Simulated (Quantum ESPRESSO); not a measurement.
## Ag3SF (invented, antiperovskite type): band edges, effective masses and transport

Aim: where do the bands of Ag3SF (invented, antiperovskite type) have their extrema, how heavy are electrons and holes, and what Seebeck coefficient follows?

Method: DFT PBEsol, scalar-relativistic, plane waves, GBRV ultrasoft pseudopotentials, in Quantum ESPRESSO 7.5.

## 1. Set-up

Symmetry: Pm-3m, No. 221, cubic system. Conventional cell: a = 5.980 Å, b = 5.980 Å, c = 5.980 Å, α = 90.00°, β = 90.00°, γ = 90.00°. Nearest to F lie 12 Ag at 4.23 Å. Nearest to S lie 6 Ag at 2.99 Å. Nearest to Ag lie 2 S at 2.99 Å. Farther neighbours and most contacts between anions are not listed.

Coordinates:

```cif
data_structure
_symmetry_space_group_name_H-M 'P 1'
_symmetry_Int_Tables_number 1
_cell_length_a 5.9800
_cell_length_b 5.9800
_cell_length_c 5.9800
_cell_angle_alpha 90.000
_cell_angle_beta 90.000
_cell_angle_gamma 90.000
_cell_volume 213.85
loop_
_atom_site_label
_atom_site_type_symbol
_atom_site_fract_x
_atom_site_fract_y
_atom_site_fract_z
_atom_site_occupancy
F1 F 0.00000 0.00000 0.00000 1
S2 S 0.50000 0.50000 0.50000 1
Ag3 Ag 0.50000 0.50000 0.00000 1
Ag4 Ag 0.50000 0.00000 0.50000 1
Ag5 Ag 0.00000 0.50000 0.50000 1
```

## 2. A first look on a coarse mesh

A cheap first run: it tells metal from semiconductor and sets the mesh and the occupations of what follows.

File probe.in:

```
&control
   calculation = 'scf'
   prefix = 'x'
   outdir = './tmp'
   pseudo_dir = './pseudo'
   tprnfor = .true.
   tstress = .true.
   verbosity = 'high'
/
&system
   ibrav = 0
   nat = 5
   ntyp = 3
   ecutwfc = 45.0
   ecutrho = 270.0
   occupations = 'smearing'
   smearing = 'gaussian'
   degauss = 0.01
/
&electrons
   conv_thr = 1.0d-07
   mixing_beta = 0.7
   electron_maxstep = 100
/
ATOMIC_SPECIES
 F      18.9984  F.upf
 S      32.0600  S.upf
 Ag    107.8682  Ag.upf
CELL_PARAMETERS angstrom
     5.980000000    0.000000000    0.000000000
     0.000000000    5.980000000    0.000000000
     0.000000000    0.000000000    5.980000000
ATOMIC_POSITIONS crystal
 F      0.000000000   0.000000000   0.000000000
 S      0.500000000   0.500000000   0.500000000
 Ag     0.500000000   0.500000000   0.000000000
 Ag     0.500000000   0.000000000   0.500000000
 Ag     0.000000000   0.500000000   0.500000000
K_POINTS automatic
 4 4 4 0 0 0
```

On the command line:

```console
> OMP_NUM_THREADS=1 mpirun -n 4 pw.x -nk 4 -in probe.in > probe.out
```

Output:

```text
Program PWSCF v.7.5

     This program is part of the open-source Quantum ESPRESSO suite
     for quantum simulation of materials; please cite
         "P. Giannozzi et al., J. Phys.:Condens. Matter 21 395502 (2009);
         "P. Giannozzi et al., J. Phys.:Condens. Matter 29 465901 (2017);
         "P. Giannozzi et al., J. Chem. Phys. 152 154105 (2020);
     in publications or presentations arising from this work. More details at

     Message from routine setup:
     using ibrav=0 with symmetry is DISCOURAGED, use correct ibrav instead

     G-vector sticks info
     --------------------
     sticks:   dense  smooth     PW     G-vecs:    dense   smooth      PW
     Sum        2749    1829    517               108143    58893    9045

     Using Slab Decomposition

     bravais-lattice index     =            0
     lattice parameter (alat)  =      11.3006  a.u.
     unit-cell volume          =    1443.1124 (a.u.)^3
     number of atoms/cell      =            5
     number of atomic types    =            3
     number of electrons       =        70.00
     number of Kohn-Sham states=           42
     kinetic-energy cutoff     =      45.0000  Ry
     charge density cutoff     =     270.0000  Ry
     scf convergence threshold =      1.0E-07
     mixing beta               =       0.7000
     number of iterations used =            8  plain     mixing
     Exchange-correlation= SLA  PW   PSX  PSC
                           (   1   4  10   8   0   0   0)

     celldm(1)=  11.300562  celldm(2)=   0.000000  celldm(3)=   0.000000
     celldm(4)=   0.000000  celldm(5)=   0.000000  celldm(6)=   0.000000

     crystal axes: (cart. coord. in units of alat)
               a(1) = (   1.000000   0.000000   0.000000 )
               a(2) = (   0.000000   1.000000   0.000000 )
               a(3) = (   0.000000   0.000000   1.000000 )

     reciprocal axes: (cart. coord. in units 2 pi/alat)
               b(1) = (  1.000000  0.000000  0.000000 )
               b(2) = (  0.000000  1.000000  0.000000 )
               b(3) = (  0.000000  0.000000  1.000000 )

     PseudoPot. # 1 for F  read from file:
     ./pseudo/F.upf
     Pseudo is Ultrasoft, Zval =  7.0
     Using radial grid of  799 points,  4 beta functions with:
                l(1) =   0
                l(2) =   0
                l(3) =   1
                l(4) =   1
     Q(r) pseudized with  8 coefficients,  rinner =    0.950   0.950   0.950

     PseudoPot. # 2 for S  read from file:
     ./pseudo/S.upf
     Pseudo is Ultrasoft + core correction, Zval =  6.0
     Using radial grid of  907 points,  6 beta functions with:
                l(1) =   0
                l(2) =   0
                l(3) =   1
                l(4) =   1
                l(5) =   2
                l(6) =   2
     Q(r) pseudized with  8 coefficients,  rinner =    1.300   1.300   1.300
                                                       1.300   1.300

     PseudoPot. # 3 for Ag read from file:
     ./pseudo/Ag.upf
     Pseudo is Ultrasoft + core correction, Zval = 19.0
     Using radial grid of  887 points,  6 beta functions with:
                l(1) =   0
                l(2) =   0
                l(3) =   1
                l(4) =   1
                l(5) =   2
                l(6) =   2
     Q(r) pseudized with  6 coefficients,  rinner =    1.300   1.300   1.300
                                                       1.300   1.300

     atomic species   valence    mass     pseudopotential
     F                 7.00    18.99840     F ( 1.00)
     S                 6.00    32.06000     S ( 1.00)
     Ag               19.00   107.86820     Ag( 1.00)

     48 Sym. Ops., with inversion, found

                                    s                        frac. trans.

      isym =  1     identity

 cryst.   s( 1) = (     1          0          0      )
                  (     0          1          0      )
                  (     0          0          1      )

 cart.    s( 1) = (  1.0000000  0.0000000  0.0000000 )
                  (  0.0000000  1.0000000  0.0000000 )
                  (  0.0000000  0.0000000  1.0000000 )

      isym =  2     180 deg rotation - cart. axis [0,0,1]

 cryst.   s( 2) = (    -1          0          0      )
                  (     0         -1          0      )
                  (     0          0          1      )

 cart.    s( 2) = ( -1.0000000  0.0000000  0.0000000 )
                  (  0.0000000 -1.0000000  0.0000000 )
                  (  0.0000000  0.0000000  1.0000000 )

      isym =  3     180 deg rotation - cart. axis [0,1,0]

 cryst.   s( 3) = (    -1          0          0      )
                  (     0          1          0      )
                  (     0          0         -1      )

 cart.    s( 3) = ( -1.0000000  0.0000000  0.0000000 )
                  (  0.0000000  1.0000000  0.0000000 )
                  (  0.0000000  0.0000000 -1.0000000 )

      isym =  4     180 deg rotation - cart. axis [1,0,0]

 cryst.   s( 4) = (     1          0          0      )
                  (     0         -1          0      )
                  (     0          0         -1      )

 cart.    s( 4) = (  1.0000000  0.0000000  0.0000000 )
                  (  0.0000000 -1.0000000  0.0000000 )
                  (  0.0000000  0.0000000 -1.0000000 )

      isym =  5     180 deg rotation - cart. axis [1,1,0]

 cryst.   s( 5) = (     0          1          0      )
[...]
cart.    s( 5) = (  0.0000000  1.0000000  0.0000000 )
[...]
isym =  6     180 deg rotation - cart. axis [1,-1,0]

 cryst.   s( 6) = (     0         -1          0      )
[...]
cart.    s( 6) = (  0.0000000 -1.0000000  0.0000000 )
[...]
isym =  7      90 deg rotation - cart. axis [0,0,-1]

 cryst.   s( 7) = (     0         -1          0      )
[...]
cart.    s( 7) = (  0.0000000  1.0000000  0.0000000 )
[...]
isym =  8      90 deg rotation - cart. axis [0,0,1]

 cryst.   s( 8) = (     0          1          0      )
[...]
cart.    s( 8) = (  0.0000000 -1.0000000  0.0000000 )
[...]
isym =  9     180 deg rotation - cart. axis [1,0,1]

 cryst.   s( 9) = (     0          0          1      )
[...]
cart.    s( 9) = (  0.0000000  0.0000000  1.0000000 )
[...]
isym = 10     180 deg rotation - cart. axis [-1,0,1]

 cryst.   s(10) = (     0          0         -1      )
[...]
cart.    s(10) = (  0.0000000  0.0000000 -1.0000000 )
[...]
-2.0006  -1.9990  -1.8695  -1.8498  -1.8442  -1.7892  -1.7892  -1.7718
    -1.7523  -1.7523  -1.7172  -1.7143  -1.6723  -0.7477  -0.7158  -0.7158
     0.6617   0.8383   0.8383   1.2949   2.7077   3.0565   6.2151   6.3832
     6.3832   7.1876

     occupation numbers
     1.0000   1.0000   1.0000   1.0000   1.0000   1.0000   1.0000   1.0000
[...]
0.0000   0.0000

          k = 0.0000 0.0000-0.5000 (  7368 PWs)   bands (ev):

[...]
6.7186   6.9482

     occupation numbers
[...]
0.0000   0.0000

          k = 0.0000 0.2500 0.2500 (  7335 PWs)   bands (ev):

[...]
6.5893   6.7505

     occupation numbers
[...]
0.0000   0.0000

          k = 0.0000 0.2500-0.5000 (  7364 PWs)   bands (ev):

[...]
6.6230   6.6418

     occupation numbers
[...]
0.0000   0.0000

          k = 0.0000-0.5000-0.5000 (  7380 PWs)   bands (ev):

[...]
6.3764   6.7614

     occupation numbers
[...]
0.0000   0.0000

          k = 0.2500 0.2500 0.2500 (  7334 PWs)   bands (ev):

[...]
5.5346   7.7104

     occupation numbers
[...]
0.0000   0.0000

          k = 0.2500 0.2500-0.5000 (  7354 PWs)   bands (ev):

[...]
5.4525   7.1669

     occupation numbers
[...]
0.0000   0.0000

          k = 0.2500-0.5000-0.5000 (  7384 PWs)   bands (ev):

[...]
5.1273   6.5572

     occupation numbers
[...]
0.0000   0.0000

          k =-0.5000-0.5000-0.5000 (  7400 PWs)   bands (ev):

[...]
-2.7549  -1.8783  -1.8783  -1.8783  -1.8627  -1.8260  -1.8260  -1.8260
    -1.7413  -1.7413  -1.6935  -1.6935  -1.6935  -0.2653  -0.2653  -0.2653
     0.7835   0.7835   0.7835   4.1186   4.1186   4.1186   4.4521   4.4521
     4.4521   5.9041

     occupation numbers
     1.0000   1.0000   1.0000   1.0000   1.0000   1.0000   1.0000   1.0000
     1.0000   1.0000   1.0000   1.0000   1.0000   1.0000   1.0000   1.0000
     1.0000   1.0000   1.0000   1.0000   1.0000   1.0000   1.0000   1.0000
     1.0000   1.0000   1.0000   1.0000   1.0000   1.0000   1.0000   1.0000
     0.9987   0.9987   0.9987   0.0000   0.0000   0.0000   0.0000   0.0000
     0.0000   0.0000

     the Fermi energy is     1.0732 ev

!    total energy              =    -958.72121557 Ry
     estimated scf accuracy    <          5.0E-09 Ry
     smearing contrib. (-TS)   =      -0.00069233 Ry
     internal energy E=F+TS    =    -958.72052325 Ry

     The total energy is F=E-TS. E is the sum of the following terms:
     one-electron contribution =    -805.03298287 Ry
     hartree contribution      =     407.09909614 Ry
     xc contribution           =    -102.97422945 Ry
     ewald contribution        =    -457.81240708 Ry

     convergence has been achieved in  17 iterations

     Forces acting on atoms (cartesian axes, Ry/au):

     atom    1 type  1   force =     0.00000000    0.00000000    0.00000000
     atom    2 type  2   force =     0.00000000    0.00000000    0.00000000
     atom    3 type  3   force =     0.00000000    0.00000000    0.00000000
     atom    4 type  3   force =     0.00000000    0.00000000    0.00000000
     atom    5 type  3   force =     0.00000000    0.00000000    0.00000000
     The non-local contrib.  to forces
     atom    1 type  1   force =     0.00000000    0.00000000    0.00000000
     atom    2 type  2   force =     0.00000000    0.00000000    0.00000000
     atom    3 type  3   force =     0.00000000    0.00000000    0.00000000
     atom    4 type  3   force =     0.00000000    0.00000000    0.00000000
     atom    5 type  3   force =     0.00000000    0.00000000    0.00000000
     The ionic contribution  to forces
     atom    1 type  1   force =    -0.00000000   -0.00000000   -0.00000000
     atom    2 type  2   force =     0.00000000    0.00000000    0.00000000
     atom    3 type  3   force =     0.00000000    0.00000000   -0.00000000
     atom    4 type  3   force =     0.00000000   -0.00000000    0.00000000
     atom    5 type  3   force =    -0.00000000    0.00000000    0.00000000
     The local contribution  to forces
     atom    1 type  1   force =    -0.00000000    0.00000000   -0.00000000
[...]
The core correction contribution to forces
[...]
The Hubbard contrib.    to forces
[...]
atom    3 type  3   force =     0.00000000    0.00000000    0.00000000
     atom    4 type  3   force =     0.00000000    0.00000000    0.00000000
     atom    5 type  3   force =     0.00000000    0.00000000    0.00000000
     The SCF correction term to forces
     atom    1 type  1   force =    -0.00000000   -0.00000000   -0.00000000
     atom    2 type  2   force =    -0.00000000    0.00000000    0.00000000
     atom    3 type  3   force =    -0.00000000    0.00000000    0.00000000
     atom    4 type  3   force =    -0.00000000    0.00000000   -0.00000000
     atom    5 type  3   force =    -0.00000000   -0.00000000    0.00000000

     Total force =     0.000000     Total SCF correction =     0.000000

     Computing stress (Cartesian axis) and pressure

          total   stress  (Ry/bohr**3)                   (kbar)     P=      -67.62
  -0.00045969   0.00000000   0.00000000          -67.62        0.00        0.00
   0.00000000  -0.00045969   0.00000000            0.00      -67.62        0.00
   0.00000000   0.00000000  -0.00045969            0.00        0.00      -67.62

     kinetic stress (kbar)  15321.12      0.00      0.00
                                0.00  15321.12      0.00
                                0.00      0.00  15321.12

     local   stress (kbar) -12553.85     -0.00     -0.00
                               -0.00 -12553.85     -0.00
                               -0.00     -0.00 -12553.85

     nonloc. stress (kbar)   2106.44      0.00      0.00
                                0.00   2106.44      0.00
                                0.00      0.00   2106.44

     hartree stress (kbar)  13832.68     -0.00      0.00
                               -0.00  13832.68      0.00
                                0.00      0.00  13832.68

     exc-cor stress (kbar)  -2489.69     -0.00      0.00
                               -0.00  -2489.69     -0.00
                                0.00     -0.00  -2489.69

     corecor stress (kbar)   -728.47     -0.00     -0.00
                               -0.00   -728.47     -0.00
                               -0.00     -0.00   -728.47

     ewald   stress (kbar) -15555.85     -0.00     -0.00
                               -0.00 -15555.85     -0.00
                               -0.00     -0.00 -15555.85

     hubbard stress (kbar)      0.00      0.00      0.00
                                0.00      0.00      0.00
                                0.00      0.00      0.00

     DFT-D   stress (kbar)      0.00      0.00      0.00
[...]
XDM     stress (kbar)      0.00      0.00      0.00
[...]
dft-nl  stress (kbar)      0.00      0.00      0.00
                                0.00      0.00      0.00
                                0.00      0.00      0.00

     TS-vdW  stress (kbar)      0.00      0.00      0.00
                                0.00      0.00      0.00
                                0.00      0.00      0.00

     MDB     stress (kbar)      0.00      0.00      0.00
                                0.00      0.00      0.00
                                0.00      0.00      0.00

     3D-RISM stress (kbar)      0.00      0.00      0.00
                                0.00      0.00      0.00
                                0.00      0.00      0.00

     Writing all to output data dir ./tmp/x.save/ :
     XML data file, charge density, pseudopotentials, collected wavefunctions

   JOB DONE.
```

The job ended after 37 s (4 MPI ranks of Arm Neoverse V1, shared host; peak memory 0.23 GiB; 2.4 min of CPU time).

This step gave:

```yaml
free_energy: -13044.0666 eV
energy_per_atom: -2608.8124 eV
volume_per_atom: 42.77 Å³
pressure: -6.762 GPa
gap_on_the_ground_state_mesh: 0 eV
```

The cell starts stretched (-6.8 GPa), and the mesh shows no gap.

[end of part 1 of 7]

[Launcher and loader lines and one remark on files are left out of these logs.]

[Logs are printed without paths, hosts, clocks, repeated set-up lines and the standing remarks that a program may print on its own settings, such as how far it seeks lower states.]

[Hosts, paths, dates, database ids (printed as entryN), source tags and the programs' standing remarks are cut or masked in the printed files.]
